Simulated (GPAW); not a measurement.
# Bi2Te2Se quintuple layer monolayer: work function by functional and basis, part 2 of 2

Wanted: work functions and dipole of Bi2Te2Se quintuple layer monolayer, with the cost of each level. Where a layer proves gapped, the work function hangs on where the smearing puts the Fermi level, and the band edges take its place.

GPAW 26.7.0; GPAW, PAW setups; layer in a repeated cell with vacuum, relaxation of atoms and in-plane cell (the session's first sound run).

So far, upper work function (eV): step 3 (plane waves, PBE) 4.98; step 4 (self-consistent run: xc = "vdW-DF2", GPAW, PAW setups, GPAW) 5.29; step 5 (self-consistent run: xc = "LDA") 5.26; step 6 (OptPBE vdW: xc = "optPBE-vdW", GPAW, PAW setups, GPAW) 5.16.

## (7) Self-consistent run: xc = "revPBE"

Level of this step: GPAW, PAW setups; slab in vacuum (GPAW).

The same geometry under revPBE, to see how far the functional moves the levels against the vacuum.

File run.py:

```python
import json
import numpy as np
from ase import Atoms
from gpaw import GPAW, PW

slab = Atoms(
    ['Te', 'Bi', 'Se', 'Bi', 'Te'],
    positions=[
        [0.00000, 2.50264, 7.00000],
        [2.16735, 1.25133, 8.76712],
        [-0.00000, 0.00000, 10.63861],
        [0.00000, 2.50264, 12.51010],
        [2.16735, 1.25133, 14.27722]],
    cell=[[4.33471, -0.0, 0.0], [-2.16735, 3.75397, 0.0], [0.0, 0.0, 21.2772]],
    pbc=[True, True, False])

slab.calc = GPAW(mode=PW(400), xc='revPBE', kpts={'size': (9, 9, 1), 'gamma': True},
                 occupations={'name': 'fermi-dirac', 'width': 0.05}, nbands='160%',
                 convergence={'density': 1e-05}, maxiter=200,
                 poissonsolver={'dipolelayer': 'xy'},
                 symmetry={'tolerance': 1e-3}, txt='slab.txt')
result = {}
energy = slab.get_potential_energy()
fermi = slab.calc.get_fermi_level()
v = slab.calc.get_electrostatic_potential().mean((0, 1)) - fermi
n = slab.calc.get_pseudo_density().mean((0, 1))
L = slab.cell[2, 2]
z = np.arange(len(v)) * L / len(v)
low, high = slab.positions[:, 2].min(), slab.positions[:, 2].max()
below, above = np.interp([low - 4.8, high + 4.8], z, v)
slopes = [np.interp(x, z, np.gradient(v, z)) for x in (low - 4.8, high + 4.8)]
eps = np.array([[slab.calc.get_eigenvalues(k, s) for k in range(len(slab.calc.get_ibz_k_points()))]
                for s in range(slab.calc.get_number_of_spins())]) - fermi
top, bottom = eps[eps < 0].max(), eps[eps > 0].min()
dipole = slab.get_dipole_moment()[2]
print(f'energy {energy:.4f} eV, Fermi level {fermi:.4f} eV, dipole {dipole:.5f} e A')
print(f'potential 4.8 A off the faces, from the Fermi level: lower {below:.4f} eV, upper {above:.4f} eV')
print(f'slope of the potential there: lower {slopes[0]:.5f}, upper {slopes[1]:.5f} eV/A')
print(f'nearest levels on the mesh: {top:.4f} and {bottom:.4f} eV')
print('magnetic moment', round(slab.get_magnetic_moment(), 3))
result.update(energy=energy, fermi=fermi, dipole=dipole, below=below, above=above, slopes=slopes, edges=[top, bottom],
              z=z.tolist(), v=v.tolist(), n=n.tolist(), positions=slab.positions.tolist(),
              forces=slab.get_forces(apply_constraint=False).tolist(), moments=slab.get_magnetic_moments().tolist())
json.dump(result, open('result.json', 'w'))
```

On the command line:

```bash
$ OMP_NUM_THREADS=1 OPENBLAS_NUM_THREADS=1 python run.py
```

Output:

```text
energy -19.1909 eV, Fermi level 0.1051 eV, dipole -0.00004 e A
potential 4.8 A off the faces, from the Fermi level: lower 4.8766 eV, upper 4.8722 eV
slope of the potential there: lower -0.00017, upper 0.00017 eV/A
nearest levels on the mesh: -0.5451 and 0.3924 eV
magnetic moment 0.0
```

It took 24 s on 1 thread of Intel Xeon Gold 6455B (Sapphire Rapids), shared host; peak memory 0.27 GiB.

This step gave:

```
dipole along the normal                    : -3.89e-5 e·Å
levels nearest the Fermi level on the mesh : -0.5451, 0.3924 eV from the Fermi level
upper work function                        : 4.872 eV
lower work function                        : 4.877 eV
upper ionisation energy                    : 5.417 eV
```

Table of electrostatic potential energy of an electron (without an applied field's), less the Fermi level, planar mean by z:

```tsv
z (Å)	electrostatic potential energy of an electron (without an applied field's), less the Fermi level, planar mean (eV)
0.0	4.87
0.5	4.88
1.0	4.88
1.5	4.88
2.0	4.88
2.5	4.88
3.0	4.88
3.5	4.87
4.0	4.87
4.5	4.83
5.0	4.71
5.5	4.20
6.0	2.20
6.5	-4.44
7.0	-12.4
7.5	-6.15
8.0	-3.71
8.5	-10.9
9.0	-11.2
9.5	-2.64
10.0	-1.51
10.5	-9.21
11.0	-5.27
11.5	-0.836
12.0	-6.02
12.5	-13.2
13.0	-7.04
13.5	-3.40
14.0	-9.88
14.5	-10.1
15.0	-0.622
15.5	3.41
16.0	4.51
16.5	4.78
17.0	4.85
17.5	4.87
18.0	4.87
18.5	4.87
19.0	4.87
19.5	4.87
20.0	4.87
20.5	4.87
21.0	4.87
```

The highest filled level lies 0.545 eV under the Fermi level, so the ionisation energy from the upper face is 4.872 + 0.545 = 5.417 eV, against 5.501 eV in the base run.

## (8) Self-consistent run: xc = "RPBE"

The same geometry under RPBE, to see how far the functional moves the levels against the vacuum.

Changes to run.py since step 7:

```diff
@@ -16,3 +16,3 @@
 
-slab.calc = GPAW(mode=PW(400), xc='revPBE', kpts={'size': (9, 9, 1), 'gamma': True},
+slab.calc = GPAW(mode=PW(400), xc='RPBE', kpts={'size': (9, 9, 1), 'gamma': True},
                  occupations={'name': 'fermi-dirac', 'width': 0.05}, nbands='160%',
```

Output:

```text
energy -18.9874 eV, Fermi level 0.1254 eV, dipole -0.00004 e A
potential 4.8 A off the faces, from the Fermi level: lower 4.8715 eV, upper 4.8670 eV
slope of the potential there: lower -0.00018, upper 0.00018 eV/A
nearest levels on the mesh: -0.5526 and 0.3998 eV
magnetic moment 0.0
```

The job ended after 25 s (1 thread; peak memory 0.27 GiB).

This step gave:

```yaml
dipole_along_the_normal: -3.83e-5 e·Å
levels_nearest_the_fermi_level_on_the_mesh: -0.5526, 0.3998 eV from the Fermi level
upper_work_function: 4.867 eV
lower_work_function: 4.871 eV
upper_ionisation_energy: 5.420 eV
```

Electrostatic potential energy of an electron (without an applied field's), less the Fermi level, planar mean against z:

```tsv
z (Å)	electrostatic potential energy of an electron (without an applied field's), less the Fermi level, planar mean (eV)
0.0	4.87
0.5	4.87
1.0	4.87
1.5	4.87
2.0	4.87
2.5	4.87
3.0	4.87
3.5	4.87
4.0	4.86
4.5	4.83
5.0	4.70
5.5	4.18
6.0	2.17
6.5	-4.47
7.0	-12.4
7.5	-6.19
8.0	-3.75
8.5	-10.9
9.0	-11.2
9.5	-2.68
10.0	-1.55
10.5	-9.25
11.0	-5.31
11.5	-0.876
12.0	-6.06
12.5	-13.3
13.0	-7.07
13.5	-3.44
14.0	-9.91
14.5	-10.1
15.0	-0.650
15.5	3.39
16.0	4.49
16.5	4.77
17.0	4.84
17.5	4.86
18.0	4.87
18.5	4.87
19.0	4.87
19.5	4.87
20.0	4.87
20.5	4.87
21.0	4.87
```

The highest filled level lies 0.553 eV under the Fermi level, so the ionisation energy from the upper face is 4.867 + 0.553 = 5.420 eV, against 5.501 eV in the base run.

## (9) Real-space grid: mode = "fd"

A real-space grid is a second complete basis, so it checks the plane-wave result.

Changes to run.py since step 8:

```diff
@@ -3,3 +3,3 @@
 from ase import Atoms
-from gpaw import GPAW, PW
+from gpaw import GPAW
 
@@ -16,3 +16,3 @@
 
-slab.calc = GPAW(mode=PW(400), xc='RPBE', kpts={'size': (9, 9, 1), 'gamma': True},
+slab.calc = GPAW(mode='fd', h=0.18, xc='PBE', kpts={'size': (9, 9, 1), 'gamma': True},
                  occupations={'name': 'fermi-dirac', 'width': 0.05}, nbands='160%',
```

Output:

```text
energy -20.7049 eV, Fermi level -4.9823 eV, dipole 0.00047 e A
potential 4.8 A off the faces, from the Fermi level: lower 4.9844 eV, upper 4.9800 eV
slope of the potential there: lower -0.00019, upper 0.00019 eV/A
nearest levels on the mesh: -0.5209 and 0.3683 eV
magnetic moment 0.0
```

It took 2.5 min on 1 thread; peak memory 0.81 GiB.

Numbers from this step:

```yaml
dipole_along_the_normal: 4.74e-4 e·Å
levels_nearest_the_fermi_level_on_the_mesh: -0.5209, 0.3683 eV from the Fermi level
upper_work_function: 4.980 eV
lower_work_function: 4.984 eV
upper_ionisation_energy: 5.501 eV
```

The highest filled level lies 0.521 eV under the Fermi level, so the ionisation energy from the upper face is 4.980 + 0.521 = 5.501 eV, against 5.501 eV in the base run.

## (10) Atomic orbitals: mode = "lcao"

Atom-centred orbitals end a few angstrom from the surface, which tests how much the density's tail matters.

Changes to run.py since step 9:

```diff
@@ -16,4 +16,4 @@
 
-slab.calc = GPAW(mode='fd', h=0.18, xc='PBE', kpts={'size': (9, 9, 1), 'gamma': True},
-                 occupations={'name': 'fermi-dirac', 'width': 0.05}, nbands='160%',
+slab.calc = GPAW(mode='lcao', basis='dzp', h=0.18, xc='PBE', kpts={'size': (9, 9, 1), 'gamma': True},
+                 occupations={'name': 'fermi-dirac', 'width': 0.05}, nbands='120%',
                  convergence={'density': 1e-05}, maxiter=200,
```

Output:

```text
energy -17.9163 eV, Fermi level -4.7793 eV, dipole 0.00048 e A
potential 4.8 A off the faces, from the Fermi level: lower 4.7816 eV, upper 4.7771 eV
slope of the potential there: lower -0.00000, upper -0.00000 eV/A
nearest levels on the mesh: -0.5474 and 0.4030 eV
magnetic moment 0.0
```

Wall time 33 s (1 thread); peak memory 0.34 GiB.

This step gave:

| Property | Result |
| --- | --- |
| dipole along the normal | 4.75e-4 e·Å |
| levels nearest the Fermi level on the mesh | -0.5474, 0.4030 eV from the Fermi level |
| upper work function | 4.777 eV |
| lower work function | 4.782 eV |
| upper ionisation energy | 5.324 eV |

The electrostatic potential energy of an electron (without an applied field's), less the Fermi level, planar mean by z:

```tsv
z (Å)	electrostatic potential energy of an electron (without an applied field's), less the Fermi level, planar mean (eV)
0.0	4.78
0.5	4.78
1.0	4.78
1.5	4.78
2.0	4.78
2.5	4.78
3.0	4.78
3.5	4.78
4.0	4.78
4.5	4.77
5.0	4.69
5.5	4.24
6.0	2.26
6.5	-4.42
7.0	-12.5
7.5	-6.23
8.0	-3.83
8.5	-11.0
9.0	-11.2
9.5	-2.60
10.0	-1.51
10.5	-9.16
11.0	-5.19
11.5	-0.830
12.0	-6.01
12.5	-13.4
13.0	-7.13
13.5	-3.53
14.0	-9.97
14.5	-10.1
15.0	-0.595
15.5	3.47
16.0	4.52
16.5	4.74
17.0	4.77
17.5	4.78
18.0	4.78
18.5	4.78
19.0	4.78
19.5	4.78
20.0	4.78
20.5	4.78
21.0	4.78
```

The highest filled level lies 0.547 eV under the Fermi level, so the ionisation energy from the upper face is 4.777 + 0.547 = 5.324 eV, against 5.501 eV in the base run.

## (11) The ladder

Times are for 1 thread of Intel Xeon Gold 6455B (Sapphire Rapids), shared host. Results by setting:

```tsv
no.	run	upper ionisation energy (eV)	time	memory (GiB)
1	pw	5.501	25 s	0.26
2	vdW DF2	5.827	33 s	0.47
3	LDA	5.730	24 s	0.26
4	optPBE vdW	5.703	36 s	0.47
5	revPBE	5.417	24 s	0.27
6	RPBE	5.420	25 s	0.27
7	fd	5.501	2.5 min	0.81
8	lcao	5.324	33 s	0.34
```

## (12) Side by side

Results and costs are gathered.

This step: comparison of work functions, dipole and cost (GPAW 26.7.0).

Ladder, by row:

```tsv
step	code	work function, upper (eV)	work function, lower (eV)	dipole (e Å)	wall time (s)	peak memory (GiB)	threads
pw	GPAW	4.98	4.984	-4.04e-5	24.67	0.26	1
vdW-DF2	GPAW	5.29	5.295	-4.01e-5	32.92	0.47	1
LDA	GPAW	5.257	5.262	-4.69e-5	24.04	0.26	1
optPBE-vdW	GPAW	5.163	5.168	-3.99e-5	35.66	0.47	1
revPBE	GPAW	4.872	4.877	-3.89e-5	24.45	0.27	1
RPBE	GPAW	4.867	4.871	-3.83e-5	24.68	0.27	1
fd	GPAW	4.98	4.984	4.74e-4	149.2	0.81	1
lcao	GPAW	4.777	4.782	4.75e-4	32.6	0.34	1
```

## (13) A changed run

One more run, with changed settings.

This step: GPAW, PAW setups; slab in vacuum (GPAW 26.7.0).

Changes to run.py since step 10:

```diff
@@ -3,3 +3,3 @@
 from ase import Atoms
-from gpaw import GPAW
+from gpaw import GPAW, PW
 
@@ -16,5 +16,5 @@
 
-slab.calc = GPAW(mode='lcao', basis='dzp', h=0.18, xc='PBE', kpts={'size': (9, 9, 1), 'gamma': True},
-                 occupations={'name': 'fermi-dirac', 'width': 0.05}, nbands='120%',
-                 convergence={'density': 1e-05}, maxiter=200,
+slab.calc = GPAW(mode=PW(400), xc='PBE', kpts={'size': (1, 1, 1), 'gamma': True},
+                 occupations={'name': 'fermi-dirac', 'width': 0.05}, nbands='160%',
+                 convergence={'density': 1e-05}, maxiter=100,
                  poissonsolver={'dipolelayer': 'xy'},
```

Output:

```text
energy -3.6097 eV, Fermi level -0.2319 eV, dipole -0.00004 e A
potential 4.8 A off the faces, from the Fermi level: lower 5.6540 eV, upper 5.6496 eV
slope of the potential there: lower -0.00064, upper 0.00064 eV/A
nearest levels on the mesh: -0.5925 and 0.5591 eV
magnetic moment 0.0
```

Run time: 4.9 s. Hardware: 1 thread; peak memory 0.2 GiB.

The run finished. A setting was moved off its sound value on purpose, so it serves as a test and not as the result.

The fault put into the input: one k-point (kpts = [1, 1]).

The two runs compared:

```tsv
quantity	this run	sound run	difference
upper work function (eV)	5.6496	4.9796	0.670
lower work function (eV)	5.6540	4.9841	0.670
upper ionisation energy (eV)	6.2421	5.5009	0.741
```

The two runs differ clearly in the upper ionisation energy: 6.24 eV against 5.50 eV.

## (14) What came out

```json
{"work function, both faces (Fermi level placed in the gap by the smearing)": "4.98 eV", "ionisation energy from the upper face (highest filled level on the mesh)": "5.50 eV", "electron affinity from the upper face (lowest empty Kohn-Sham level on the mesh)": "4.61 eV", "dipole along the normal": "-4.0e-5 e Å, near the numerical noise"}
```

With plane waves and PBE the ionisation energy from the upper face is 5.50 eV and the Kohn-Sham electron affinity 4.61 eV. The levels nearest the Fermi level on the mesh lie 0.890 eV apart, so the slab is gapped there: the smearing puts the Fermi level inside the gap, and from either face the ionisation energy is the work function plus 0.52 eV. Both are Kohn-Sham levels on the mesh, and semilocal gaps are too small, so the affinity tends to come out too large and the ionisation energy too small. Work functions of a gapped slab move with the place of the Fermi level in the gap; over the runs without a planted fault the highest filled level on the mesh lies 5.32 (lcao) to 5.83 eV (vdW-DF2) under the upper vacuum level. With elements this heavy, spin-orbit coupling can move band edges by tenths of an eV. The layer's cell and atoms come from the relaxation; spin-orbit coupling and temperature are left out.

[Logs are printed without paths, hosts, clocks, repeated set-up lines and the standing remarks that a program may print on its own settings, such as how far it seeks lower states.]

[Hosts, paths, dates, database ids (printed as entryN), source tags and the programs' standing remarks are cut or masked in the printed files.]
